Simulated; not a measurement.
# From PBE to G0W0: WSSe/WSSe (bilayer of trigonal-prismatic sheets), part 2 of 3

Aim: the quasiparticle gap of WSSe/WSSe (bilayer of trigonal-prismatic sheets), starting from PBE.

PBE, then G0W0 on it, plane waves, PAW. Known limits of the many-body steps: finite bands, screening cutoff and k mesh; no spin-orbit coupling in G0W0.

So far: Set-up; Relaxation.

## 3. Bands along the symmetry lines

Levels along a band path and on the mesh show where this functional puts the band edges.

This step: DFT, PBE, plane waves, PAW; PAW set soft_1.

The cell differs from the one that the last finished run ended in (c 46.300 → 43.400 Å).

The input, input.yaml:

```yaml
crystal:
  lattice:
    - [3.218727622, 0.0, 0.0]
    - [-1.609363811, 2.7874998886, 0.0]
    - [0.0, 0.0, 43.4]
  atoms:
    - { symbol: W, position: [0.3333333333, 0.6666666667, 0.4232864037] }
    - { symbol: S, position: [0.6666666667, 0.3333333333, 0.4587960503] }
    - { symbol: Se, position: [0.6666666667, 0.3333333333, 0.3836754052] }
    - { symbol: W, position: [0.3333333333, 0.6666666667, 0.5807617583] }
    - { symbol: S, position: [0.6666666667, 0.3333333333, 0.6163245948] }
    - { symbol: Se, position: [0.6666666667, 0.3333333333, 0.541170119] }
  periodic: [true, true, false]
kpoints:
  mp_grid: { grid: [9, 9, 1] }
  band_path:
    path:
      - [0, 0, 0]
      - [0.5, 0, 0]
      - [0.3333333333333, 0.3333333333333, 0]
      - [0, 0, 0]
    npoints: 10
hamiltonian:
  xc: pbe
  pseudopotentials: { kind: paw, paw: { folder: soft_1 } }
scf:
  occupations: { method: fermi_dirac, width: 0.02 }
  n_extra_bands: 6
output:
  eigenvalues: true
  forces: true
  stress: true
  write_density: true
  write_potential: true
  elf: true
  volumetric_format: npy
```

The run is started by

```console
$ dft run input.yaml --threads 4 --pin off --max-ram 17510MiB --backend cpu --events-out ev --progress --plain --runs-dir out
```

Numbers of over 12 decimals in the logs are rounded to 6 here.

The log of the run:

```text
[...]
Crystal: 6 atoms, lattice volume = 389.394 Å³
Basis set: ecut = 420 eV, 7717 PW (Γ), exchange–correlation on 48×48×600 points (8 copies of the dense FFT grid, shifted against one another)
Bands: 42, of which v1, the nominal top of the filled ones, is band 36 counted from 1 (35 counted from 0)
Symmetry: 6 space group operations
[...]
k-points: 12 of 81 (time reversal used)
[...]
SCF iter   1: F=—  HF=-33518.933509 eV  |F-HF|=—  |Δ(HF+E_count)|=         —  Δρ=2.18e-2  dr2=3.04e0  ethr=3.10e-3  ⟨swp⟩=14.5  Hψ=3191  notcnv=0
[...]
SCF iter  13: F=-33518.183158 eV  HF=-33518.183158 eV  |F-HF|=1.80e-8  |Δ(HF+E_count)|=   1.34e-7  Δρ=3.24e-6  dr2=7.88e-8  ethr=1.39e-10  ⟨swp⟩=26.6  Hψ=5937  notcnv=0
SCF 1 converged in 13 iterations: F = -33518.183158 eV  dr2 = 7.88e-8
[...]
NSCF: frozen V_eff on 31 k-points
WARN: The input density's exchange-correlation potential varies sharply where the density is thin. Do not read a vacuum level from v_tot or v_xc, or from such a field of the output density. On a cell that repeats whose density bears no net charge and no dipole along the vacuum's axis use v_es (v_loc + v_h of the components); under efield.dipole_correction with no amplitude use v_es + v_field, which holds any external [...]
SCF converged after 13 iterations
Free energy (F): -33518.183158 eV
[...]
Internal energy: -33518.183158 eV  (E = F + TS)
E sigma→0 (E₀):  -33518.183158 eV
Fermi energy:    -4.494559 eV
[...]
--- Forces (eV/Å), atoms counted from 1 ---
  atom   1  W      0.00000000    -0.00000000    -0.05611184
  atom   2  S      0.00000000     0.00000000     0.00718624
  atom   3  Se     0.00000000     0.00000000    -0.12160356
  atom   4  W     -0.00000000    -0.00000000     0.05503592
  atom   5  S      0.00000000     0.00000000     0.11162696
  atom   6  Se     0.00000000     0.00000000     0.00378251
  max |Σ_I F_I| component: 8.38e-5 eV/Å
--- 2D stress c σ (N/m, compression-positive) ---
        4.097891       0.000000       0.000000
        0.000000       4.097891       0.000000
        0.000000       0.000000       0.000000
  P = ½ c Tr σ = 4.0979 N/m
--- Band table (eV; the first three rows and the last of 12) ---
  k-point 0: bands = [... 32 lower, -6.2644, -6.2644, -5.8059, -5.1145, -2.7590, -2.7590, -2.5117, -2.5117, ... 2 higher]
  k-point 1: bands = [... 32 lower, -6.5166, -6.4170, -5.8156, -5.2372, -3.1711, -2.9345, -2.7766, -2.4137, ... 2 higher]
  k-point 2: bands = [... 32 lower, -6.7652, -6.6778, -6.2900, -5.7369, -3.7189, -3.1258, -3.0709, -2.5719, ... 2 higher]
  k-point 11: bands = [... 32 lower, -8.1495, -7.3768, -5.7372, -5.0578, -3.9136, -3.2302, -2.7213, -1.9742, ... 2 higher]
```

The job ended after 16 s (4 threads of Arm Neoverse V1, shared host; peak memory 0.91 GiB).

Reading the cycles: dr2 is the Hartree energy of the density residual (eV), the measure of convergence; HF is the Harris–Foulkes estimate of the energy, which meets the free energy F at convergence.

Numbers from this step:

| Property | Result |
| --- | --- |
| filled bands | 36 |
| gap | 1.094 eV |
| valence top at | K |
| conduction bottom at | k = (0.167, 0.167, 0.000) |
| least direct gap | 1.144 eV |
| cell height | 43.4 Å |
| thickness between outer atoms | 10.10 Å |
| ionisation potential (top face) | 5.766 eV |
| electron affinity (top face) | 4.672 eV |

Over mesh and path the gap is 1.094 eV, from k = (0.333, 0.333, 0.000) to k = (0.167, 0.167, 0.000). The least direct gap found is 1.144 eV, at k = (0.333, 0.333, 0.000). On the 9×9×1 mesh alone the same run gives 1.144 eV, so that mesh misses an edge of PBE: 1.144 − 1.094 = +0.050 eV. The program's warnings for this run: xc potential rough in thin density.

The electronic bands at the labelled points (eV, zero at the top of the highest nominally filled band):

```
  point  band 33  band 34  band 35  band 36  band 37  band 38  band 39  band 40
      Γ    -1.21    -1.21    -0.75    -0.06     2.30     2.30     2.55     2.55
halfway    -1.82    -1.54    -1.39    -0.84     1.34     1.87     2.01     2.55
      M    -1.63    -1.56    -0.95    -0.91     2.08     2.35     2.76     2.95
halfway    -2.68    -2.13    -1.03    -0.35     1.75     2.43     2.65     2.92
      K    -3.09    -2.32    -0.68     0.00     1.14     1.83     2.34     3.08
halfway    -2.05    -1.55    -1.24    -0.71     1.09     1.77     1.96     2.34
      Γ    -1.21    -1.21    -0.75    -0.06     2.30     2.30     2.55     2.55
```

Electrostatic potential energy in the ca plane at fractional y = 0.333, with atoms of S and Se within 0.2 Å of it. With pseudopotentials it is smooth inside the atoms' cores, unlike the true potential.

Ten even steps from '0' (-42 eV) to '9' (-1 eV), each cell a mean:
```
99999999999998544678777544799999754568878753
99999999999986587468886000389998568647888500
99999999999985699468884000179998489847898301
99999999999986576478886100389998557647888510
99999999999998655677777645799999865578777764
99999999999999888876557889999999988887556888
99999999999999999875457899999999999987545799
99999999999999888876567888999999988887656888
```
Columns run along c (16.0 Å, from fractional 0.26 to 0.63 of the cell; values clipped at the 3rd and 97th percentile), rows up along a (3.2 Å). Atoms in or near the plane, at fractional coordinates: S at (0.46, 0.67), Se at (0.38, 0.67), S at (0.62, 0.67), Se at (0.54, 0.67).

ELF in the ca plane at fractional y = 0.333, with atoms of S and Se within 0.2 Å of it. It is the smooth field of the valence electrons, not physical close to the nuclei.

Ten even steps from '0' (0.00) to '9' (0.93), each cell a mean:
```
00000000013578877753236888983027887775223788
00000000025899744663247635995038974576325763
00000000136899611563247302996149951265225720
00000000025899855763247746995038974576225764
00000000012578877752226888873026887774223688
00000000000123455422322454320002345542232245
00000000000000122212421121000000112221332122
00000000000134556422222565430002455542222356
```
Columns run along c (16.0 Å, from fractional 0.26 to 0.63 of the cell), rows up along a (3.2 Å). Atoms in or near the plane, at fractional coordinates: S at (0.46, 0.67), Se at (0.38, 0.67), S at (0.62, 0.67), Se at (0.54, 0.67).

## 4. The quasiparticle correction

G0W0 replaces the xc potential by a self-energy built once from the orbitals of the start. Levels are corrected in the window of bands that the input names, at points of the mesh.

This step: G0W0 on PBE, plane waves, PAW; PAW set soft_1.

input.yaml, the sections that differ from step 3:

```yaml
kpoints:
  mp_grid: { grid: [6, 6, 1] }
scf:
  occupations: { method: fixed }
  convergence: { dr2_threshold: 1.0e-10 }
gw:
  n_empty_bands: 574
  ecut_chi: 75.0
  qp_bands: [v2, c2]
  qp_kpoints: band_edges
  screening: { model: contour_deformation }
# crystal, hamiltonian: as in step 3
# output: removed
```

The log of the run:

```text
[...]
Crystal: 6 atoms, lattice volume = 389.394 Å³
Basis set: ecut = 420 eV, 7717 PW (Γ)
Bands: 44, of which v1, the nominal top of the filled ones, is band 36 counted from 1 (35 counted from 0)
Symmetry: 6 space group operations
[...]
k-points: 7 of 36 (time reversal used)
[...]
SCF iter   1: F=—  HF=-33518.924373 eV  |F-HF|=—  |Δ(HF+E_count)|=         —  Δρ=2.18e-2  dr2=3.04e0  ethr=3.10e-3  ⟨swp⟩=6.9  Hψ=1523  notcnv=0  defer=36
[...]
SCF iter  19: F=-33518.179307 eV  HF=-33518.179307 eV  |F-HF|=2.18e-10  |Δ(HF+E_count)|=  9.46e-11  Δρ=4.20e-8  dr2=1.66e-11  ethr=1.00e-12  ⟨swp⟩=18.6  Hψ=1617  notcnv=0
SCF 1 converged in 19 iterations: F = -33518.179307 eV  dr2 = 1.66e-11
[...]
WARN: eigensolver did not converge (k=4): 2 band(s) unlocked after 6 eigensolves, warm-restarted (20 sweeps on the last) at ethr=1.15e-11 eV (storage-precision floor; scheduled 1.00e-12 eV) (lowest unlocked band 613, counted from 0; max residual 7.34e-4 eV among the unlocked bands, 7.34e-4 eV over every band; other slots of this pass that fall short are told together in one closing line; warning suppressed until the next SCF loop or pass starts)
G₀W₀ screening: q 1/7
[... further progress lines ...]
SCF converged after 19 iterations
Free energy (F): -33518.179307 eV
[...]
Internal energy: -33518.179307 eV  (E = F + TS)
E sigma→0 (E₀):  -33518.179307 eV
Fermi energy:    -5.057425 eV
[...]
--- Band table (eV; the first three rows and the last of 7) ---
  k-point 0: bands = [... 32 lower, -6.2651, -6.2651, -5.8032, -5.1154, -2.7549, -2.7549, -2.5064 (-2.5064°), -2.5064 (-2.5064°), ... 4 higher]
  k-point 1: bands = [... 32 lower, -6.6867, -6.5643, -5.9868, -5.4388, -3.5406, -3.0253, -2.9527, -2.6369, ... 4 higher]
  k-point 2: bands = [... 32 lower, -6.9679, -6.7685, -6.2944, -6.2201, -3.4634, -3.2180, -2.7848, -2.5433, ... 4 higher]
  k-point 6: bands = [... 32 lower, -8.1460, -7.3773, -5.7316, -5.0574, -3.9093, -3.2311, -2.7171, -1.9746, ... 4 higher]
  ° read free of the cell's end (the report's vacuum.weakly_bound_levels)
--- G₀W₀: contour deformation, 7 samples at zero and on the imaginary axis and 1 off it, 36 q-points, 574 empty bands' worth ---
  eigenvalues of the whole cell's RPA ε∞ on this k-mesh (on a slab, of 1 + 4πα/V) = 1.2434, 5.0376, 5.0376; static W/v taken at q = 0 is 0.353200
  band pass: the eigensolver left bands unlocked in 1 slot; of largest residual, k=4: 1 band unlocked, the lowest band 614 (counted from 1), max residual 4.13e-5 eV over all its bands; `*` marks the rows of those k-points, and any row can be off: every row's sums read bands of every k-point
  bands read: the sum over 610 bands ends inside a degenerate multiplet in 1 slot, whose members it reads at an even weight; the widest, k=0: bands 610 to 611 (counted from 1) at 1/2 each
  gw.qp_kpoints: band_edges: 7 of 7 stored k-points solved, in 1 pass; an edge of the gap read off the rows below is read off those points alone
    ik  band        ε_KS         Σx   Σc(E_QP)       V_xc       Z   E_QP_lin       E_QP  E_QP is
     0    35     -5.8032   -18.2378     1.0326   -17.0111  0.7387    -5.9982    -5.9974  root
     0    36     -5.1154   -18.5285     0.8375   -17.5401  0.7387    -5.2667    -5.2663  root
     0    37     -2.7549   -13.8302    -3.9650   -18.3744  0.7369    -2.1665    -2.1758  root
     0    38     -2.7549   -13.8302    -3.9650   -18.3744  0.7369    -2.1665    -2.1758  root
     1    35     -5.9868   -18.8176     1.3555   -17.2628  0.7392    -6.1870    -6.1862  root
     1    36     -5.4388   -18.8789     1.0925   -17.6288  0.7344    -5.5970    -5.5965  root
     1    37     -3.5406   -12.9337    -3.5749   -16.9477  0.7474    -3.0968    -3.1016  root
     1    38     -3.0253   -13.3768    -3.8725   -17.7583  0.7489    -2.5098    -2.5163  root
     2    35     -6.2944   -19.2198     1.8818   -17.0686  0.7389    -6.5656    -6.5637  root
     2    36     -6.2201   -18.4742     1.4703   -16.7911  0.7260    -6.4339    -6.4329  root
     2    37     -3.4634   -13.4458    -3.8446   -17.7433  0.7412    -3.0052    -3.0105  root
     2    38     -3.2180   -15.3626    -4.0094   -19.9191  0.7308    -2.6621    -2.6710  root
     3    35     -6.0089   -18.6329     1.8965   -16.4360  0.7445    -6.3115    -6.3093  root
     3    36     -5.9673   -17.9597     1.5004   -16.1701  0.7387    -6.2588    -6.2565  root
     3    37     -2.9737   -16.6370    -4.4366   -21.6705  0.7213    -2.3651    -2.3769  root
     3    38     -2.7032   -14.5261    -4.3938   -19.4118  0.7206    -2.2020    -2.2112  root
     4    35     -6.2965   -19.0898     1.7018   -17.1472  0.7387    -6.5386    -6.5372  root *
     4    36     -5.7662   -19.3104     1.3739   -17.7631  0.7318    -5.9403    -5.9396  root *
     4    37     -3.9590   -13.1247    -3.4709   -17.0150  0.7493    -3.5357    -3.5396  root *
     4    38     -3.2851   -13.3264    -3.6092   -17.3801  0.7481    -2.8360    -2.8406  root *
     5    35     -6.2393   -18.6506     1.1001   -17.3689  0.7389    -6.4215    -6.4209  root
     5    36     -5.5670   -18.6385     1.0869   -17.3724  0.7382    -5.7469    -5.7463  root
     5    37     -3.3890   -14.5916    -3.7978   -18.8660  0.7368    -2.9065    -2.9124  root
     5    38     -2.7341   -14.5653    -3.9137   -18.9641  0.7350    -2.2428    -2.2490  root
     6    35     -5.7316   -18.6284     0.5973   -17.8976  0.7418    -5.8654    -5.8651  root
     6    36     -5.0574   -18.6150     0.5905   -17.8932  0.7414    -5.1890    -5.1887  root
     6    37     -3.9093   -15.6333    -3.6486   -19.8030  0.7390    -3.3819    -3.3882  root
     6    38     -3.2311   -15.6364    -3.6478   -19.8097  0.7381    -2.6993    -2.7057  root
```

It took 13 min on 4 threads; peak memory 7.4 GiB.

Numbers from this step:

* bands summed: 610
* plane waves in the screening matrix: 553
* q-points in the mesh: 36
* G0W0 gap over the corrected points: 1.649 eV
* k of the valence top: 0.3333, 0.3333, 0
* k of the conduction bottom: 0.1667, 0.1667, 0
* starting gap on the mesh: 1.098 eV
* Z at the valence top: 0.7414
* Z at the conduction bottom: 0.7493
* least direct G0W0 gap over the corrected points: 1.800 eV

Over all 7 irreducible mesh points the G0W0 gap is 1.649 eV, from k = (0.333, 0.333, 0.000) to k = (0.167, 0.167, 0.000). The PBE gap of this run on the mesh is 1.098 eV. The two states that bound the G0W0 gap lie that far apart at the start, so the correction of the gap is 1.649 − 1.098 = +0.551 eV. The start of this run differs from the step before in mesh (9×9×1 and 6×6×1). The program's warnings for this run: eigensolver not converged.

Labels follow the order of the start: v1 is the top filled band, c1 the lowest empty one; levels that stay degenerate share a row, the window can cut a multiplet, doubted levels are not marked in this list, bands outside the window were not corrected, and the list may be a part of the corrected levels. The levels before and after the correction (eV, zero at the valence-band top of each column):

```
           conduction bottom  valence top
Kohn-Sham               1.10         0.00
     G0W0               1.65         0.00
```

```csv
,level,occupation,energy (eV)
Kohn-Sham,(0.167 0.167 0) v2,2,-1.239
Kohn-Sham,(0.167 0.167 0) v1,2,-0.709
Kohn-Sham,(0.167 0.167 0) c1,0,1.098
Kohn-Sham,(0.167 0.167 0) c2,0,1.772
Kohn-Sham,(0.333 0.333 0) v2,2,-0.674
Kohn-Sham,(0.333 0.333 0) v1,2,0.000
Kohn-Sham,(0.333 0.333 0) c1,0,1.148
Kohn-Sham,(0.333 0.333 0) c2,0,1.826
G0W0,(0.167 0.167 0) v2,2,-1.349
G0W0,(0.167 0.167 0) v1,2,-0.751
G0W0,(0.167 0.167 0) c1,0,1.649
G0W0,(0.167 0.167 0) c2,0,2.348
G0W0,(0.333 0.333 0) v2,2,-0.676
G0W0,(0.333 0.333 0) v1,2,0.000
G0W0,(0.333 0.333 0) c1,0,1.800
G0W0,(0.333 0.333 0) c2,0,2.483
```

The parts of the quasiparticle energy for the two states that bound the G0W0 gap, in eV on the run's own scale (QP = start + Σx + Σc − Vxc, with Σc at the quasiparticle energy):

| edge | k | band | start | Σx | Σc | Vxc | Z | QP |
| --- | --- | --- | --- | --- | --- | --- | --- | --- |
| valence top | (0.333, 0.333, 0.000) | 36 | −5.057 | −18.615 | 0.591 | −17.893 | 0.741 | −5.189 |
| conduction bottom | (0.167, 0.167, 0.000) | 37 | −3.959 | −13.125 | −3.471 | −17.015 | 0.749 | −3.540 |

[end of part 2 of 3]

[Paths, hosts, dates, memory and timing lines, banners, echoed tables and standing remarks are left out of the program output.]

[Logs are printed without paths, hosts, clocks, repeated set-up lines and the standing remarks that a program may print on its own settings, such as how far it seeks lower states.]

[Runs of the session that timed out or met a known fault of the program may be left out.]

[Cells called generated may have been cut or substituted from an entry of the Crystallography Open Database or the Materials Project.]

[Hosts, paths, dates, database ids (printed as entryN), source tags and the programs' standing remarks are cut or masked in the printed files.]
